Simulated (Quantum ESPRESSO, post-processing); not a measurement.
# Thickness dependence of 2H-WTe2, part 4 of 8

Wanted: polarisability and band edges of 2H-WTe2, layer by layer.

Quantum ESPRESSO 7.5; plane-wave DFT, PBE, GBRV ultrasoft pseudopotentials.

So far. Step 3 (SCF with pw.x, 1 layer: no field): The run needed 13 iterations to bring the estimated error under 1e-09 Ry; the largest force on any atom, held or free, is 0.14 eV/Å. Step 7 (Electrostatic potential, 1 layer): The slope in the vacuum is 0.100 eV/Å for an applied 0.10 V/Å, as it should be.

**8. Bands along a path, 1 layer: no field**

A bands run reads the converged density and follows the path given under K_POINTS.

n1.f0.bands.in

```
&control
  prefix = 'n1.f0.bands'
  outdir = './out'
  pseudo_dir = './pseudo'
  calculation = 'bands'
  tefield = .true.
  dipfield = .true.
/
&system
  ibrav = 0
  nat = 3
  ntyp = 2
  ecutwfc = 40
  ecutrho = 200
  occupations = 'smearing'
  smearing = 'fd'
  degauss = 0.004
  edir = 3
  emaxpos = 0.97
  eopreg = 0.04
  eamp = 0.0
  nbnd = 17
/
&electrons
  conv_thr = 1e-07
  mixing_beta = 0.4
  electron_maxstep = 120
  mixing_mode = 'local-TF'
/
ATOMIC_SPECIES
  Te  127.6000  te_pbe_v1.uspp.F.UPF
  W   183.8400  w_pbe_v1.2.uspp.F.UPF
CELL_PARAMETERS angstrom
  3.52284876700000 0.00000000000000 0.00000000000000
  -1.76142438400000 3.05087652600000 0.00000000000000
  0.00000000000000 0.00000000000000 20.98363184400000
ATOMIC_POSITIONS crystal
  Te  0.333333333300 0.666666666700 0.412890705700
  W   0.000000000000 0.000000000000 0.500000000000
  Te  0.333333333300 0.666666666700 0.587109294300
K_POINTS crystal_b
4
  0.0000000000 0.0000000000 0.0000000000 12
  0.5000000000 0.0000000000 0.0000000000 12
  0.3333333333 0.3333333333 0.0000000000 12
  0.0000000000 0.0000000000 0.0000000000 1
```

Launch:

```bash
$ cp -r out/n1.f0.save out/n1.f0.bands.save
$ cp out/n1.f0.xml out/n1.f0.bands.xml
$ OMP_NUM_THREADS=1 mpirun -n 8 pw.x -nk 8 -in n1.f0.bands.in > n1.f0.bands.out
```

The program printed:

```text
[banner, memory and clock lines left out]
Program PWSCF v.7.5 starts

          URL

     Presently no symmetry can be used with electric field

     Atomic positions and unit cell read from directory:
     ./out/n1.f0.bands.save/

     G-vector sticks info

     bravais-lattice index     =            0
     lattice parameter (alat)  =       6.6572  a.u.
     unit-cell volume          =    1521.9342 (a.u.)^3
     number of atoms/cell      =            3
     number of atomic types    =            2
     number of electrons       =        26.00
     number of Kohn-Sham states=           17
     kinetic-energy cutoff     =      40.0000  Ry
     charge density cutoff     =     200.0000  Ry
     Exchange-correlation= SLA  PW   PBE  PBE
                           (   1   4   3   4   0   0   0)

     celldm(1)=   6.657219  celldm(2)=   0.000000  celldm(3)=   0.000000
     celldm(4)=   0.000000  celldm(5)=   0.000000  celldm(6)=   0.000000

     crystal axes: (cart. coord. in units of alat)
               a(1) = (   1.000000   0.000000   0.000000 )
               a(2) = (  -0.500000   0.866025   0.000000 )
               a(3) = (   0.000000   0.000000   5.956438 )

     reciprocal axes: (cart. coord. in units 2 pi/alat)
               b(1) = (  1.000000  0.577350 -0.000000 )
               b(2) = (  0.000000  1.154701  0.000000 )
               b(3) = (  0.000000 -0.000000  0.167886 )

     PseudoPot. # 1 for Te read from file:
     ./pseudo/te_pbe_v1.uspp.F.UPF
     Pseudo is Ultrasoft + core correction, Zval =  6.0
     Generated by new atomic code, or converted to UPF format
     Using radial grid of  891 points,  5 beta functions with:
                l(1) =   0
                l(2) =   0
                l(3) =   1
                l(4) =   1
                l(5) =   2
     Q(r) pseudized with  6 coefficients,  rinner =    1.800   1.800   1.800
                                                       1.800   1.800

     PseudoPot. # 2 for W  read from file:
     ./pseudo/w_pbe_v1.2.uspp.F.UPF
     Pseudo is Ultrasoft + core correction, Zval = 14.0
     Generated by new atomic code, or converted to UPF format
     Using radial grid of  923 points,  8 beta functions with:
                l(1) =   0
                l(2) =   0
                l(3) =   0
                l(4) =   1
                l(5) =   1
                l(6) =   2
                l(7) =   2
                l(8) =   3
     Q(r) pseudized with  6 coefficients,  rinner =    1.350   1.350   1.350
                                                       1.350   1.350   1.350
                                                       1.350

     atomic species   valence    mass     pseudopotential
     Te                6.00   127.60000     Te( 1.00)
     W                14.00   183.84000     W ( 1.00)

     No symmetry found

   Cartesian axes

     site n.     atom                  positions (alat units)
         1        Te     tau(   1) = (  -0.0000000   0.5773503   2.4593581  )
         2        W      tau(   2) = (   0.0000000   0.0000000   2.9782192  )
         3        Te     tau(   3) = (  -0.0000000   0.5773503   3.4970804  )

     number of k points=    37  Fermi-Dirac smearing, width (Ry)=  0.0040
                       cart. coord. in units 2pi/alat
        k(    1) = (   0.0000000   0.0000000   0.0000000), wk =   0.0540541
        k(    2) = (   0.0416667   0.0240563   0.0000000), wk =   0.0540541
        k(    3) = (   0.0833333   0.0481125   0.0000000), wk =   0.0540541
        k(    4) = (   0.1250000   0.0721688   0.0000000), wk =   0.0540541
        k(    5) = (   0.1666667   0.0962250   0.0000000), wk =   0.0540541
        k(    6) = (   0.2083333   0.1202813   0.0000000), wk =   0.0540541
        k(    7) = (   0.2500000   0.1443376   0.0000000), wk =   0.0540541
        k(    8) = (   0.2916667   0.1683938   0.0000000), wk =   0.0540541
        k(    9) = (   0.3333333   0.1924501   0.0000000), wk =   0.0540541
        k(   10) = (   0.3750000   0.2165064   0.0000000), wk =   0.0540541
        k(   11) = (   0.4166667   0.2405626   0.0000000), wk =   0.0540541
        k(   12) = (   0.4583333   0.2646189   0.0000000), wk =   0.0540541
        k(   13) = (   0.5000000   0.2886751   0.0000000), wk =   0.0540541
        k(   14) = (   0.4861111   0.3127314   0.0000000), wk =   0.0540541
        k(   15) = (   0.4722222   0.3367877   0.0000000), wk =   0.0540541
        k(   16) = (   0.4583333   0.3608439   0.0000000), wk =   0.0540541
        k(   17) = (   0.4444444   0.3849002   0.0000000), wk =   0.0540541
        k(   18) = (   0.4305556   0.4089564   0.0000000), wk =   0.0540541
        k(   19) = (   0.4166667   0.4330127   0.0000000), wk =   0.0540541
        k(   20) = (   0.4027778   0.4570690   0.0000000), wk =   0.0540541
        k(   21) = (   0.3888889   0.4811252   0.0000000), wk =   0.0540541
        k(   22) = (   0.3750000   0.5051815   0.0000000), wk =   0.0540541
        k(   23) = (   0.3611111   0.5292377   0.0000000), wk =   0.0540541
        k(   24) = (   0.3472222   0.5532940   0.0000000), wk =   0.0540541
        k(   25) = (   0.3333333   0.5773503   0.0000000), wk =   0.0540541
        k(   26) = (   0.3055556   0.5292377   0.0000000), wk =   0.0540541
        k(   27) = (   0.2777778   0.4811252   0.0000000), wk =   0.0540541
        k(   28) = (   0.2500000   0.4330127   0.0000000), wk =   0.0540541
        k(   29) = (   0.2222222   0.3849002   0.0000000), wk =   0.0540541
        k(   30) = (   0.1944444   0.3367877   0.0000000), wk =   0.0540541
        k(   31) = (   0.1666667   0.2886751   0.0000000), wk =   0.0540541
        k(   32) = (   0.1388889   0.2405626   0.0000000), wk =   0.0540541
        k(   33) = (   0.1111111   0.1924501   0.0000000), wk =   0.0540541
        k(   34) = (   0.0833333   0.1443376   0.0000000), wk =   0.0540541
        k(   35) = (   0.0555556   0.0962250   0.0000000), wk =   0.0540541
        k(   36) = (   0.0277778   0.0481125   0.0000000), wk =   0.0540541
        k(   37) = (   0.0000000   0.0000000   0.0000000), wk =   0.0540541

     Dense  grid:    72509 G-vectors     FFT dimensions: (  30,  30, 180)

     Smooth grid:    52185 G-vectors     FFT dimensions: (  27,  27, 160)

     The potential is recalculated from file :
     ./out/n1.f0.bands.save/charge-density

     negative rho (up, down):  6.907E-02 0.000E+00

     Adding external electric field

     Computed dipole along edir(3) :
        Dipole                0.0001 Ry au,          0.0002 Debye
        Dipole field          0.0000 Ry au,

        Potential amp.       -0.0000 Ry
        Total length         38.0672 bohr

     Starting wfcs are   21 randomized atomic wfcs

[...]
-1.4527  -1.3593  -0.5071  -0.4713  -0.2194   3.3916   3.5330   3.5348
     3.6869

          k = 0.0833 0.0481 0.0000 (  6531 PWs)   bands (ev):

   -73.6207 -37.8383 -37.7782 -37.7728 -12.6399 -11.5387  -5.2034  -1.8704
    -1.6588  -1.2959  -0.6193  -0.4980  -0.2215   3.1318   3.1369   3.5368
     3.6216

          k = 0.1250 0.0722 0.0000 (  6537 PWs)   bands (ev):

   -73.6205 -37.8368 -37.7867 -37.7749 -12.5132 -11.4547  -5.0585  -2.0167
    -1.9760  -1.1939  -0.7853  -0.5782  -0.2403   2.6966   2.8755   3.3238
     3.7448

          k = 0.1667 0.0962 0.0000 (  6525 PWs)   bands (ev):

   -73.6201 -37.8346 -37.7976 -37.7775 -12.3400 -11.3402  -4.8646  -2.3764
    -2.2180  -1.0585  -0.9825  -0.7283  -0.2958   2.3155   2.7127   3.0835
     3.8784

          k = 0.2083 0.1203 0.0000 (  6512 PWs)   bands (ev):

   -73.6196 -37.8321 -37.8104 -37.7804 -12.1248 -11.1988  -4.6340  -2.8319
    -2.4833  -1.1909  -0.9255  -0.8979  -0.4028   2.0477   2.6860   2.8458
     4.0023

          k = 0.2500 0.1443 0.0000 (  6498 PWs)   bands (ev):

   -73.6192 -37.8294 -37.8238 -37.7838 -11.8742 -11.0357  -4.3944  -3.3060
    -2.8161  -1.3948  -1.1199  -0.7233  -0.5514   1.9150   2.6326   2.7781
     4.1046

          k = 0.2917 0.1684 0.0000 (  6494 PWs)   bands (ev):

   -73.6187 -37.8375 -37.8267 -37.7870 -11.5978 -10.8585  -4.2578  -3.6837
    -3.1989  -1.5824  -1.2758  -0.7004  -0.5482   1.8982   2.4596   2.9505
     4.1812

          k = 0.3333 0.1925 0.0000 (  6488 PWs)   bands (ev):

   -73.6183 -37.8504 -37.8241 -37.7900 -11.3096 -10.6776  -4.5208  -3.6689
    -3.5938  -1.7451  -1.3859  -0.7998  -0.3878   1.9608   2.3357   3.1640
     4.2336

          k = 0.3750 0.2165 0.0000 (  6494 PWs)   bands (ev):

   -73.6179 -37.8614 -37.8221 -37.7926 -11.0299 -10.5072  -4.9392  -3.9578
    -3.5031  -1.8770  -1.4575  -0.8165  -0.2558   2.0709   2.2618   3.3815
     4.2663

          k = 0.4167 0.2406 0.0000 (  6486 PWs)   bands (ev):

   -73.6176 -37.8698 -37.8202 -37.7947 -10.7874 -10.3647  -5.3072  -4.2519
    -3.3727  -1.9738  -1.5007  -0.7555  -0.1609   2.2095   2.2290   3.5675
     3.9324

          k = 0.4583 0.2646 0.0000 (  6490 PWs)   bands (ev):

   -73.6174 -37.8750 -37.8191 -37.7960 -10.6183 -10.2687  -5.5578  -4.4436
    -3.3001  -2.0329  -1.5233  -0.6682  -0.1053   2.2208   2.3600   3.4653
     3.6911

          k = 0.5000 0.2887 0.0000 (  6506 PWs)   bands (ev):

   -73.6174 -37.8771 -37.8188 -37.7965 -10.5570 -10.2348  -5.6471  -4.5103
    -3.2777  -2.0528  -1.5303  -0.6272  -0.0872   2.2204   2.4469   3.2620
     3.7339

          k = 0.4861 0.3127 0.0000 (  6502 PWs)   bands (ev):

   -73.6174 -37.8768 -37.8188 -37.7969 -10.5523 -10.2313  -5.6375  -4.5077
    -3.2739  -2.0733  -1.5266  -0.6974  -0.0723   2.2204   2.4556   3.2878
     3.7533

          k = 0.4722 0.3368 0.0000 (  6512 PWs)   bands (ev):

   -73.6173 -37.8761 -37.8188 -37.7984 -10.5383 -10.2212  -5.6088  -4.4999
    -3.2627  -2.1313  -1.5177  -0.8836  -0.0424   2.2174   2.4804   3.3604
     3.8093

          k = 0.4583 0.3608 0.0000 (  6502 PWs)   bands (ev):

   -73.6173 -37.8747 -37.8186 -37.8009 -10.5155 -10.2048  -5.5614  -4.4877
    -3.2454  -2.2182  -1.5084  -1.1467  -0.0120   2.2049   2.5204   3.4680
     3.6776

          k = 0.4444 0.3849 0.0000 (  6494 PWs)   bands (ev):

   -73.6173 -37.8730 -37.8183 -37.8041 -10.4848 -10.1828  -5.4958  -4.4725
    -3.2240  -2.3246  -1.5024  -1.4562   0.0176   2.1756   2.5763   3.3980
     3.5961

          k = 0.4306 0.4090 0.0000 (  6496 PWs)   bands (ev):

   -73.6172 -37.8708 -37.8181 -37.8082 -10.4475 -10.1562  -5.4130  -4.4560
    -3.2021  -2.4412  -1.7883  -1.5018   0.0504   2.1260   2.6485   3.1394
     3.7336

          k = 0.4167 0.4330 0.0000 (  6502 PWs)   bands (ev):

   -73.6172 -37.8683 -37.8178 -37.8128 -10.4053 -10.1264  -5.3145  -4.4406
    -3.1862  -2.5591  -2.1211  -1.5073   0.0901   2.0561   2.7352   2.9122
     3.8738

          k = 0.4028 0.4571 0.0000 (  6506 PWs)   bands (ev):

   -73.6171 -37.8654 -37.8179 -37.8175 -10.3602 -10.0949  -5.2024  -4.4287
    -3.1905  -2.6696  -2.4283  -1.5187   0.1393   1.9691   2.7213   2.8335
     4.0136

          k = 0.3889 0.4811 0.0000 (  6496 PWs)   bands (ev):

   -73.6170 -37.8621 -37.8231 -37.8171 -10.3151 -10.0637  -5.0803  -4.4225
    -3.2467  -2.7653  -2.6675  -1.5348   0.1987   1.8699   2.5688   2.9391
     4.1509

          k = 0.3750 0.5052 0.0000 (  6486 PWs)   bands (ev):

   -73.6170 -37.8586 -37.8284 -37.8168 -10.2730 -10.0350  -4.9541  -4.4232
    -3.3872  -2.8404  -2.7947  -1.5535   0.2653   1.7666   2.4548   3.0460
     4.2820

          k = 0.3611 0.5292 0.0000 (  6498 PWs)   bands (ev):

   -73.6169 -37.8552 -37.8334 -37.8167 -10.2377 -10.0114  -4.8353  -4.4295
    -3.5698  -2.8919  -2.8363  -1.5717   0.3316   1.6706   2.3777   3.1450
     4.3979

          k = 0.3472 0.5533 0.0000 (  6501 PWs)   bands (ev):

   -73.6169 -37.8522 -37.8375 -37.8165 -10.2133  -9.9954  -4.7452  -4.4378
    -3.7170  -2.9202  -2.8446  -1.5857   0.3841   1.5990   2.3344   3.2216
     4.4786

          k = 0.3333 0.5774 0.0000 (  6495 PWs)   bands (ev):

   -73.6169 -37.8507 -37.8393 -37.8163 -10.2043  -9.9896  -4.7115  -4.4421
    -3.7727  -2.9286  -2.8448  -1.5913   0.4051   1.5715   2.3211   3.2530
     4.5031

          k = 0.3056 0.5292 0.0000 (  6497 PWs)   bands (ev):

   -73.6170 -37.8543 -37.8340 -37.8167 -10.2479 -10.0168  -4.7912  -4.4110
    -3.5935  -2.9055  -2.8532  -1.5620   0.3208   1.6795   2.3639   3.0992
     4.5293

          k = 0.2778 0.4811 0.0000 (  6501 PWs)   bands (ev):

   -73.6171 -37.8578 -37.8252 -37.8176 -10.3900 -10.1036  -4.8437  -4.2889
    -3.2709  -2.8582  -2.8567  -1.4646   0.1483   1.8953   2.4605   2.7394
     4.6325

          k = 0.2500 0.4330 0.0000 (  6505 PWs)   bands (ev):

   -73.6174 -37.8574 -37.8190 -37.8163 -10.6273 -10.2480  -4.7473  -4.0532
    -3.2072  -2.7931  -2.6166  -1.3057   0.0051   1.9738   2.4512   2.5582
     4.3991

          k = 0.2222 0.3849 0.0000 (  6493 PWs)   bands (ev):

   -73.6177 -37.8527 -37.8210 -37.8074 -10.9332 -10.4361  -4.5028  -3.7090
    -3.4032  -2.7039  -2.1806  -1.1124  -0.0710   1.7795   2.4012   2.6059
     4.2210

          k = 0.1944 0.3368 0.0000 (  6493 PWs)   bands (ev):

   -73.6182 -37.8441 -37.8237 -37.7992 -11.2726 -10.6487  -4.1679  -3.6609
    -3.2873  -2.5653  -1.7382  -0.9179  -0.1249   1.6327   2.3760   2.5825
     4.1309

          k = 0.1667 0.2887 0.0000 (  6497 PWs)   bands (ev):

   -73.6187 -37.8322 -37.8268 -37.7919 -11.6137 -10.8662  -4.1255  -3.5808
    -2.8611  -2.3286  -1.3510  -0.7502  -0.2182   1.6856   2.3657   2.5247
     4.0924

          k = 0.1389 0.2406 0.0000 (  6503 PWs)   bands (ev):

   -73.6193 -37.8300 -37.8184 -37.7857 -11.9322 -11.0725  -4.4227  -3.1157
    -2.5347  -1.9311  -1.0952  -0.6254  -0.3128   1.8939   2.4724   2.4975
     4.0433

          k = 0.1111 0.1925 0.0000 (  6517 PWs)   bands (ev):

   -73.6198 -37.8330 -37.8043 -37.7805 -12.2111 -11.2552  -4.7202  -2.6137
    -2.2915  -1.4511  -1.0548  -0.5462  -0.3091   2.1745   2.5587   2.7539
     3.9471

          k = 0.0833 0.1443 0.0000 (  6531 PWs)   bands (ev):

   -73.6203 -37.8358 -37.7912 -37.7763 -12.4383 -11.4051  -4.9733  -2.1399
    -2.0822  -1.1552  -1.0167  -0.5031  -0.2538   2.5464   2.7445   3.1206
     3.8077

          k = 0.0556 0.0962 0.0000 (  6533 PWs)   bands (ev):

   -73.6207 -37.8379 -37.7805 -37.7734 -12.6059 -11.5161  -5.1642  -1.9076
    -1.7437  -1.2714  -0.7006  -0.4817  -0.2242   3.0102   3.0443   3.4500
     3.6583

          k = 0.0278 0.0481 0.0000 (  6557 PWs)   bands (ev):

   -73.6209 -37.8394 -37.7736 -37.7718 -12.7084 -11.5842  -5.2826  -1.7886
    -1.4761  -1.3524  -0.5226  -0.4708  -0.2192   3.3580   3.4808   3.5436
     3.6672

          k = 0.0000 0.0000 0.0000 (  6571 PWs)   bands (ev):

   -73.6210 -37.8400 -37.7713 -37.7713 -12.7429 -11.6072  -5.3226  -1.7461
    -1.3808  -1.3808  -0.4671  -0.4671  -0.2203   3.5006   3.5006   3.7415
     3.7415

     XML data file, pseudopotentials, collected wavefunctions

                                        0.00s GPU  (     169 calls)
```

It took 11 s on 8 MPI ranks of Arm Neoverse V1, shared host; peak memory 0.64 GiB; 86 s of CPU time.

This step gave:

* dipole along the normal: 4.16e-5 e·Å
* valence top, on the run's zero: 0.4051 eV
* conduction bottom, on the run's zero: 1.571 eV

Band numbers count within the set of bands kept for display. The electronic bands at the labelled points (eV, zero at the highest filled level of the SCF mesh; v1 is the highest filled band, c1 the lowest empty one):

```
  point     v4     v3     v2     v1    c1    c2    c3    c4
      Γ  -1.79  -0.87  -0.87  -0.63  3.10  3.10  3.34  3.34
halfway  -1.80  -1.53  -1.13  -0.96  1.51  2.23  2.37  3.70
      M  -2.46  -1.94  -1.03  -0.49  1.82  2.04  2.86  3.33
halfway  -2.96  -2.53  -1.91  -0.32  1.65  2.33  2.51  3.47
      K  -3.33  -3.25  -2.00   0.00  1.17  1.92  2.85  4.10
halfway  -2.73  -1.76  -1.16  -0.62  1.28  1.96  2.12  3.69
      Γ  -1.79  -0.87  -0.87  -0.63  3.10  3.10  3.34  3.34
```

Along this path the valence top lies at K and the conduction bottom at K.

**9. Polarisability from the dipole between 0 and 0.1 V/A, 1 layer**

This step gave:

| Property | Result |
| --- | --- |
| change of slope in the vacuum | 0.09998 eV/Å |
| polarisability a cell | 5.412 Å³ |
| sheet polarisability 4πα/A | 6.328 Å |

The change of the potential energy, second field less first by z:

```
z (Å)  change of the potential energy, second field less first (eV)
  0.0                                                        -0.365
  0.5                                                        -0.682
  1.0                                                        -0.632
  1.5                                                        -0.582
  2.0                                                        -0.532
  2.5                                                        -0.482
  3.0                                                        -0.432
  3.5                                                        -0.382
  4.0                                                        -0.332
  4.5                                                        -0.282
  5.0                                                        -0.232
  5.5                                                        -0.183
  6.0                                                        -0.135
  6.5                                                       -0.0900
  7.0                                                       -0.0516
  7.5                                                       -0.0255
  8.0                                                       -0.0132
  8.5                                                      -0.00738
  9.0                                                      -0.00473
  9.5                                                      -0.00438
 10.0                                                      -0.00316
 10.5                                                        5.9e-5
 11.0                                                       0.00323
 11.5                                                       0.00440
 12.0                                                       0.00482
 12.5                                                       0.00762
 13.0                                                        0.0136
 13.5                                                        0.0266
 14.0                                                        0.0537
 14.5                                                        0.0928
 15.0                                                         0.138
 15.5                                                         0.186
 16.0                                                         0.236
 16.5                                                         0.286
 17.0                                                         0.336
 17.5                                                         0.386
 18.0                                                         0.436
 18.5                                                         0.486
 19.0                                                         0.536
 19.5                                                         0.586
 20.0                                                         0.635
 20.5                                                         0.431
```

[end of part 4 of 8]

[Logs are printed without paths, hosts, clocks, repeated set-up lines and the standing remarks that a program may print on its own settings, such as how far it seeks lower states.]

[Hosts, paths, dates, database ids (printed as entryN), source tags and the programs' standing remarks are cut or masked in the printed files.]

[Maps of the electrostatic potential energy from the unnamed code leave out the sawtooth potential of an applied field or a dipole correction, so their vacuum need not be flat; planar profiles and work functions include it.]
